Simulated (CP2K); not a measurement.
## Inner-shell spectrum of vinylacetonitrile

Aim: the absorption lines of gas-phase vinylacetonitrile (C K edge), atom by atom, and how they depend on functional, basis and the core-level correction.

Method: linear-response TDDFT with core-valence separation, all-electron GAPW, in CP2K 2026.2.

## (1) The structure

Bond lengths: C1–C2 1.340 Å, C2–C3 1.504 Å, C3–C4 1.471 Å, C4–N5 1.161 Å, C1–H6 1.087 Å, C1–H7 1.086 Å, C2–H8 1.089 Å, C3–H9 1.096 Å, C3–H10 1.096 Å. Angles: C1–C2–C3 124.6°, C1–C2–H8 118.7°, C3–C2–H8 116.8°, C2–C1–H6 120.7°, C2–C1–H7 122.1°, H6–C1–H7 117.2°, C2–C3–C4 110.8°, C2–C3–H9 108.7°, C2–C3–H10 110.9°, C4–C3–H9 109.7°, C4–C3–H10 109.6°, H9–C3–H10 107.0°, C3–C4–N5 179.2°.

## (2) Relaxing the start structure

The start structure is a rough guess, built from the bonding pattern.

Contents of run.inp:

```
&GLOBAL
  PROJECT mol
  RUN_TYPE GEO_OPT
  PRINT_LEVEL LOW
  PREFERRED_DIAG_LIBRARY SCALAPACK
&END GLOBAL
&MOTION
  &GEO_OPT
    OPTIMIZER BFGS
    MAX_ITER 60
    MAX_FORCE 6.0E-4
    MAX_DR 6.0E-3
    RMS_DR 3.0E-3
  &END GEO_OPT
&END MOTION
&FORCE_EVAL
  &DFT
    BASIS_SET_FILE_NAME BASIS_MOLOPT_UZH
    POTENTIAL_FILE_NAME POTENTIAL_UZH
    CHARGE 0
    &MGRID
      CUTOFF 320
      REL_CUTOFF 40
    &END MGRID
    &SCF
      EPS_SCF 1.0E-6
      MAX_SCF 60
    &END SCF
    &XC
      &XC_FUNCTIONAL PBE
      &END XC_FUNCTIONAL
    &END XC
  &END DFT
  &SUBSYS
    &CELL
      ABC 12 12 12
      PERIODIC XYZ
    &END CELL
    &TOPOLOGY
      &CENTER_COORDINATES
      &END CENTER_COORDINATES
    &END TOPOLOGY
    &COORD
      C    -1.473500   -0.819100   -0.040500
      C    -0.355100   -0.270300   -0.534400
      C     0.879700    0.022900    0.272900
      C     1.215200    1.453900    0.215200
      N     1.495100    2.580100    0.170600
      H    -2.329800   -1.005500   -0.683100
      H    -1.569800   -1.091100    1.006500
      H    -0.318900   -0.021100   -1.594300
      H     1.710500   -0.567100   -0.130200
      H     0.746600   -0.282500    1.317100
    &END COORD
    &KIND C
      BASIS_SET TZV2P-MOLOPT-PBE-GTH-q4
      POTENTIAL GTH-PBE-q4
    &END KIND
    &KIND N
      BASIS_SET TZV2P-MOLOPT-PBE-GTH-q5
      POTENTIAL GTH-PBE-q5
    &END KIND
    &KIND H
      BASIS_SET TZV2P-MOLOPT-PBE-GTH-q1
      POTENTIAL GTH-PBE-q1
    &END KIND
  &END SUBSYS
&END FORCE_EVAL
```

Run with:

```bash
OMP_NUM_THREADS=2 cp2k.psmp -i run.inp -o run.out
```

Numbers of over 12 decimals in the logs are rounded to 6 here.

Log:

```text
 [... set-up and first SCF ...]
    18 DIIS/Diag.  0.10E-05    0.8     0.00000081       -35.6193404548 -6.47E-13
  *** SCF run converged in    18 steps ***
  Electronic density on regular grids:        -25.9999999999        0.0000000001
  Core density on regular grids:               25.9999999981       -0.0000000019
  Total charge density on r-space grids:       -0.0000000018
  Total charge density g-space grids:          -0.0000000018
  Overlap energy of the core charge distribution:               8.59422e-06
[...]
Total charge density on r-space grids:       -0.0000000017
  Total charge density g-space grids:          -0.0000000017
  Overlap energy of the core charge distribution:               8.12613e-06
  Self energy of the core charge distribution:                -85.205894
  Core Hamiltonian energy:                                     26.192842
  Hartree energy:                                              34.539201
  Exchange-correlation energy:                                -11.146105
  Total energy:                                               -35.619948
 ENERGY| Total FORCE_EVAL ( QS ) energy [hartree]            -35.619948
```

The job ended after 78 s (2 threads of Arm Neoverse V1, shared host; peak memory 0.97 GiB).

The optimisation converged. Bond lengths (Å): C1–C2 1.334, C2–C3 1.513, C3–C4 1.464, C4–N5 1.164, C–H 1.090 to 1.103.

## (3) C K edge, PBEh(45%), aug-cc-pVDZ

One atom of each bonding pattern is excited: C1 (bonded to C and 2 H), C2 (bonded to 2 C and H), C3 (bonded to 2 C and 2 H) and C4 (bonded to C and N).

Contents of run.inp:

```
&GLOBAL
  PROJECT mol
  RUN_TYPE ENERGY
  PRINT_LEVEL LOW
  PREFERRED_DIAG_LIBRARY SCALAPACK
&END GLOBAL
&FORCE_EVAL
  &DFT
    BASIS_SET_FILE_NAME EMSL_BASIS_SETS
    POTENTIAL_FILE_NAME POTENTIAL
    AUTO_BASIS RI_XAS MEDIUM
    CHARGE 0
    &MGRID
      CUTOFF 300
      REL_CUTOFF 50
      NGRIDS 5
    &END MGRID
    &QS
      METHOD GAPW
    &END QS
    &POISSON
      PERIODIC NONE
      PSOLVER WAVELET
    &END POISSON
    &SCF
      SCF_GUESS ATOMIC
      EPS_SCF 1.0E-07
      MAX_SCF 60
    &END SCF
    &XC
      &XC_FUNCTIONAL
        &HYB_GGA_XC_PBEH
          _BETA 0.45
        &END HYB_GGA_XC_PBEH
      &END XC_FUNCTIONAL
      &HF
        FRACTION 0.45
        &MEMORY
          MAX_MEMORY 4800
        &END MEMORY
      &END HF
    &END XC
    &XAS_TDP
      &DONOR_STATES
        DEFINE_EXCITED BY_INDEX
        ATOM_LIST 1 2 3 4
        STATE_TYPES 1s 1s 1s 1s
        N_SEARCH 5
        LOCALIZE
      &END DONOR_STATES
      TAMM_DANCOFF T
      N_EXCITED 30
      GRID C 150 200
      &KERNEL
        RI_REGION 3
        &XC_FUNCTIONAL
          &HYB_GGA_XC_PBEH
            _BETA 0.45
          &END HYB_GGA_XC_PBEH
        &END XC_FUNCTIONAL
        &EXACT_EXCHANGE
          FRACTION 0.45
        &END EXACT_EXCHANGE
      &END KERNEL
    &END XAS_TDP
    &LOCALIZE
    &END LOCALIZE
  &END DFT
  &SUBSYS
    &CELL
      ABC 13 13 13
      PERIODIC NONE
    &END CELL
    &TOPOLOGY
      &CENTER_COORDINATES
      &END CENTER_COORDINATES
    &END TOPOLOGY
    &COORD
      C    -1.480406   -0.817722   -0.042727
      C    -0.371817   -0.271181   -0.545114
      C     0.871479    0.022144    0.266015
      C     1.237566    1.439144    0.223940
      N     1.513167    2.569155    0.172911
      H    -2.343921   -1.018615   -0.676349
      H    -1.566824   -1.082402    1.012753
      H    -0.319433   -0.006518   -1.603361
      H     1.727888   -0.554616   -0.122845
      H     0.732301   -0.279389    1.314778
    &END COORD
    &KIND C
      BASIS_SET aug-cc-pVDZ
      POTENTIAL ALL
    &END KIND
    &KIND N
      BASIS_SET aug-cc-pVDZ
      POTENTIAL ALL
    &END KIND
    &KIND H
      BASIS_SET aug-cc-pVDZ
      POTENTIAL ALL
    &END KIND
  &END SUBSYS
&END FORCE_EVAL
```

Log:

```text
[banner, memory and clock lines left out]
 [... set-up lines ...]
 [... banner ...]
 TOTAL NUMBERS AND MAXIMUM NUMBERS
  Total number of            - Atomic kinds:                                   3
                             - Atoms:                                         10
                             - Shell sets:                                    65
                             - Shells:                                        70
                             - Primitive Cartesian functions:                120
                             - Cartesian basis functions:                    170
                             - Spherical basis functions:                    160
  Maximum angular momentum of the orbital basis functions:                     2
 SCF PARAMETERS         Density guess:                                    ATOMIC
                        max_scf:                                              60
                        max_scf_history:                                       0
                        max_diis:                                              4
                        eps_scf:                                        1.00E-07
                        eps_scf_history:                                0.00E+00
                        eps_diis:                                       1.00E-01
                        eps_eigval:                                     1.00E-05
                        level_shift [a.u.]:                             0.000000
                        Mixing method:                           DIRECT_P_MIXING
                        No outer SCF
 Extrapolation method: initial_guess
 Number of electrons:                                                         36
 Number of occupied orbitals:                                                 18
 Number of molecular orbitals:                                                18
 Number of orbital functions:                                                160
 Number of independent orbital functions:                                    160
 SCF WAVEFUNCTION OPTIMIZATION
  Step     Update method      Time    Convergence         Total energy    Change
     1 P_Mix/Diag. 0.40E+00    9.5     0.67251016      -211.0251903342 -2.11E+02
     2 P_Mix/Diag. 0.40E+00    2.3     0.46613408      -210.4107184991  6.14E-01
     3 P_Mix/Diag. 0.40E+00    2.2     0.25201524      -210.1511014061  2.60E-01
     4 P_Mix/Diag. 0.40E+00    2.2     0.16306276      -210.0369163625  1.14E-01
     5 P_Mix/Diag. 0.40E+00    2.2     0.10135779      -209.9838825015  5.30E-02
     6 P_Mix/Diag. 0.40E+00    2.2     0.06477240      -209.9578110514  2.61E-02
     7 DIIS/Diag.  0.45E-02    2.2     0.05769194      -209.9443096707  1.35E-02
     8 DIIS/Diag.  0.81E-03    2.2     0.00084300      -209.9272838442  1.70E-02
     9 DIIS/Diag.  0.29E-03    2.2     0.00040389      -209.9272847840 -9.40E-07
    10 DIIS/Diag.  0.35E-03    2.2     0.00030050      -209.9272848396 -5.56E-08
    11 DIIS/Diag.  0.18E-03    2.2     0.00011412      -209.9272848859 -4.63E-08
    12 DIIS/Diag.  0.27E-04    2.2     0.00002215      -209.9272848960 -1.00E-08
    13 DIIS/Diag.  0.68E-05    2.2     0.00000254      -209.9272848964 -3.98E-10
    14 DIIS/Diag.  0.89E-06    2.2     0.00000092      -209.9272848964 -1.42E-11
    15 DIIS/Diag.  0.55E-06    2.2     0.00000062      -209.9272848964 -1.51E-12
    16 DIIS/Diag.  0.49E-06    2.3     0.00000023      -209.9272848964 -3.98E-13
    17 DIIS/Diag.  0.45E-06    2.2     0.00000014      -209.9272848964 -5.68E-14
    18 DIIS/Diag.  0.13E-06    2.2     0.00000001      -209.9272848964  2.84E-14
  *** SCF run converged in    18 steps ***
  Electronic density on regular grids:        -26.6678542088        9.3321457912
  Core density on regular grids:               36.0000000000       -0.0000000000
  Hard and soft densities (Lebedev):         -179.0015270411     -169.6693809439
  Total Rho_soft + Rho1_hard - Rho1_soft      -36.0000003060
  Total charge density (r-space):              -0.0000003060
  Total Rho_soft + Rho0_soft (g-space):        -0.0000003574
  Overlap energy of the core charge distribution:               3.16963e-05
  Self energy of the core charge distribution:               -171.302933
  Core Hamiltonian energy:                                    -34.630052
  Hartree energy:                                              67.150161
  Exchange-correlation energy:                                 -6.829855
  Hartree-Fock Exchange energy:                               -13.050788
  GAPW| Exc from hard and soft atomic rho1:                   -10.233422
  GAPW| local Eh = 1 center integrals:                        -41.030428
  Total energy:                                              -209.927285
  !===========================================================================!
  !                              XAS TDP                                      !
  !    Starting TDDFPT driven X-rays absorption spectroscopy calculations     !
  !===========================================================================!
  # Create and initialize the XAS_TDP environment
 LOCALIZE| The spread relative to a set of orbitals is computed
 LOCALIZE| Orbitals to be localized: Those with index between          1 and        5
 LOCALIZE| Spread defined by the Berry phase operator
 LOCALIZE| Optimal unitary transformation generated by Jacobi algorithm
  XAS_TDP| Reference calculation: Restricted Closed-Shell Kohn-Sham
  XAS_TDP| Tamm-Dancoff Approximation (TDA): On
  XAS_TDP| Transition Dipole Representation: VELOCITY
  XAS_TDP| EPS_PGF_XAS: 1.0E-05 (= EPS_PGF_ORB)
  XAS_TDP| EPS_FILTER: 1.0E-10
  XAS_TDP| Radial Grid(s) Info: Kind,  na,  nr
                                   C, 150, 200
  XAS_TDP| RI Region's Radius:  3.00 Ang
  XAS_TDP| XC Kernel Functional(s) used for the kernel:
 [... set-up lines ...]
  XAS_TDP| Exact Exchange Kernel: Yes
  EXACT_EXCHANGE| Scale: 0.450
  EXACT_EXCHANGE| Potential : Coulomb
  EXACT_EXCHANGE| EPS_SCREENING: 1.0E-08
  XAS_TDP| Overlap matrix occupation:  1.00
  # Localizing core orbitals for better identification
    Spread Functional     sum_in -w_i ln(|z_in|^2)    sum_in w_i(1-|z_in|^2)
                          sum_in w_i(1-|z_in|^2)/n
    Initial Spread (Berry) :                 0.4827068043        0.4821891225
                                             0.0964378245
    Localization by iterative Jacobi rotation
    Localization  for spin   1 converged in      2 iterations
    Spread Functional     sum_in -w_i ln(|z_in|^2)    sum_in w_i(1-|z_in|^2)
                          sum_in w_i(1-|z_in|^2)/n
    Total Spread (Berry) :                   0.4646354576        0.4641584031
                                             0.0928316806
  # Diagonalize localized MOs wrt the KS matrix in the subspace of each excited
    atom for better donor state identification.
  # Assign the relevant subset of the    5  lowest energy MOs to excited atoms
                    Associated    Associated        Distance to   MO spread (Ang^2)
  Spin  MO index    atom index     atom kind    MO center (Ang)   -w_i ln(|z_ij|^2)
     1         2             3             C          6.941E-05           2.756E-02
     1         3             4             C          3.490E-05           2.758E-02
     1         4             2             C          1.253E-05           2.756E-02
     1         5             1             C          3.576E-06           2.757E-02
  # Integrating the xc kernel on the atomic grids ...
      Excited atom, natoms in RI_REGION:
                 1                    7
                 2                    9
                 3                    9
                 4                    7
  # Computing the RI 3-center Coulomb integrals ...
  # Computing the RI 3-center Exchange integrals for batch    1(/   2) of 2 atoms of kind: C
  # Start of calculations for donor state of type 1s for atom   2 of kind C
    The following localized MO(s) have been associated with the donor state(s)
    based on the overlap with the components of a minimal STO basis:
                                             Spin   MO index     overlap(sum)
                                                1          4          0.98741
    The next best overlap for spin 1 is 0.00000 for MO with index    1
    Mulliken population analysis retricted to the associated MO(s) yields:
                                                  Spin  MO index     charge
                                                     1         4      0.987
    Calculations done:
    First singlet XAS excitation energy (eV):                281.347888
  # Start of calculations for donor state of type 1s for atom   3 of kind C
    The following localized MO(s) have been associated with the donor state(s)
    based on the overlap with the components of a minimal STO basis:
                                             Spin   MO index     overlap(sum)
                                                1          2          0.98925
    The next best overlap for spin 1 is 0.00000 for MO with index    1
    Mulliken population analysis retricted to the associated MO(s) yields:
                                                  Spin  MO index     charge
                                                     1         2      0.989
    Calculations done:
    First singlet XAS excitation energy (eV):                284.621060
  # Computing the RI 3-center Exchange integrals for batch    2(/   2) of 2 atoms of kind: C
  # Start of calculations for donor state of type 1s for atom   1 of kind C
    The following localized MO(s) have been associated with the donor state(s)
    based on the overlap with the components of a minimal STO basis:
                                             Spin   MO index     overlap(sum)
                                                1          5          0.98799
    The next best overlap for spin 1 is 0.00000 for MO with index    1
    Mulliken population analysis retricted to the associated MO(s) yields:
                                                  Spin  MO index     charge
                                                     1         5      0.987
    Calculations done:
    First singlet XAS excitation energy (eV):                280.963660
  # Start of calculations for donor state of type 1s for atom   4 of kind C
    The following localized MO(s) have been associated with the donor state(s)
    based on the overlap with the components of a minimal STO basis:
                                             Spin   MO index     overlap(sum)
                                                1          3          0.99547
    The next best overlap for spin 1 is 0.00000 for MO with index    1
    Mulliken population analysis retricted to the associated MO(s) yields:
                                                  Spin  MO index     charge
                                                     1         3      0.996
    Calculations done:
    First singlet XAS excitation energy (eV):                282.544266
  !===========================================================================!
  !     End of TDDFPT driven X-rays absorption spectroscopy calculations      !
  !===========================================================================!
 ENERGY| Total FORCE_EVAL ( QS ) energy [hartree]           -209.927285
```

Run time: 63 s. Hardware: 2 threads; peak memory 1.6 GiB.

160 basis functions. The leading line of an atom is its first one with 35 % of the strongest within 2.5 eV of its lowest line over the strength cut. The first lines with a strength over 0.0015, states within 0.01 eV together:

```tsv
atom	energy (eV)	states	strength, one atom
C1 (bonded to C and 2 H)	280.96	1	0.0514
	284.28	1	0.0064
	284.67	1	0.0190
	285.74	1	0.0033
	285.85	1	0.0040
	285.97	1	0.0037
	286.56	1	0.0028
C2 (bonded to 2 C and H)	281.35	1	0.0535
	284.75	1	0.0110
	285.27	1	0.0121
	285.60	1	0.0082
	286.85	1	0.0015
	286.91	1	0.0015
	287.40	1	0.0040
C3 (bonded to 2 C and 2 H)	284.62	1	0.0024
	285.17	1	0.0083
	285.22	1	0.0148
	286.27	1	0.0078
	286.59	1	0.0118
	286.87	1	0.0134
	287.13	1	0.0114
C4 (bonded to C and N)	282.54	1	0.0540
	282.63	1	0.0567
	285.20	1	0.0017
	285.35	1	0.0040
	287.17	1	0.0029
	287.30	1	0.0049
	287.57	1	0.0042
```

On this uncorrected scale the thresholds (GW2X ionisation energy less its shift, from the run below) lie at C1 286.5, C2 286.9, C3 287.6 and C4 287.3 eV; lines above them are discretised continuum.

Broadened with Gaussians of full width 0.5 eV, alike atoms added (oscillator strength per eV; rows of zeros left out):

```tsv
E (eV)	sum	C1	C2	C3
280.50	0.009	0.009	0.000	0.000
280.75	0.060	0.058	0.002	0.000
281.00	0.121	0.095	0.026	0.000
281.25	0.129	0.039	0.090	0.000
281.50	0.082	0.004	0.078	0.000
281.75	0.017	0.000	0.017	0.000
282.00	0.006	0.000	0.001	0.000
282.25	0.061	0.000	0.000	0.000
282.50	0.187	0.000	0.000	0.000
282.75	0.153	0.000	0.000	0.000
283.00	0.033	0.000	0.000	0.000
283.25	0.002	0.000	0.000	0.000
283.75	0.001	0.001	0.000	0.000
284.00	0.005	0.005	0.000	0.000
284.25	0.019	0.017	0.001	0.001
284.50	0.047	0.033	0.010	0.004
284.75	0.065	0.034	0.022	0.008
285.00	0.065	0.012	0.021	0.028
285.25	0.084	0.004	0.028	0.042
285.50	0.058	0.007	0.028	0.017
285.75	0.039	0.017	0.017	0.003
286.00	0.031	0.016	0.006	0.008
286.25	0.033	0.008	0.002	0.021
286.50	0.048	0.008	0.003	0.034
286.75	0.061	0.010	0.006	0.044
287.00	0.078	0.020	0.008	0.043
287.25	0.088	0.027	0.014	0.030
287.50	0.069	0.014	0.022	0.017
287.75	0.034	0.007	0.012	0.008
288.00	0.028	0.004	0.003	0.017
288.25	0.065	0.006	0.004	0.050
288.50	0.081	0.007	0.010	0.058
288.75	0.061	0.005	0.016	0.036
289.00	0.049	0.002	0.013	0.031
289.25	0.038	0.001	0.006	0.027
289.50	0.048	0.004	0.002	0.037
289.75	0.046	0.007	0.006	0.025
290.00	0.036	0.008	0.014	0.010
290.25	0.033	0.010	0.015	0.007
290.50	0.041	0.008	0.012	0.016
290.75	0.049	0.008	0.007	0.025
291.00	0.041	0.010	0.004	0.016
291.25	0.026	0.007	0.004	0.007
```

(Part 1 of 3 ends here.)

[Banner, clock and machine lines of the logs are left out without a mark of their own.]

[Logs are printed without paths, hosts, clocks, repeated set-up lines and the standing remarks that a program may print on its own settings, such as how far it seeks lower states.]

[Hosts, paths, dates, database ids (printed as entryN), source tags and the programs' standing remarks are cut or masked in the printed files.]
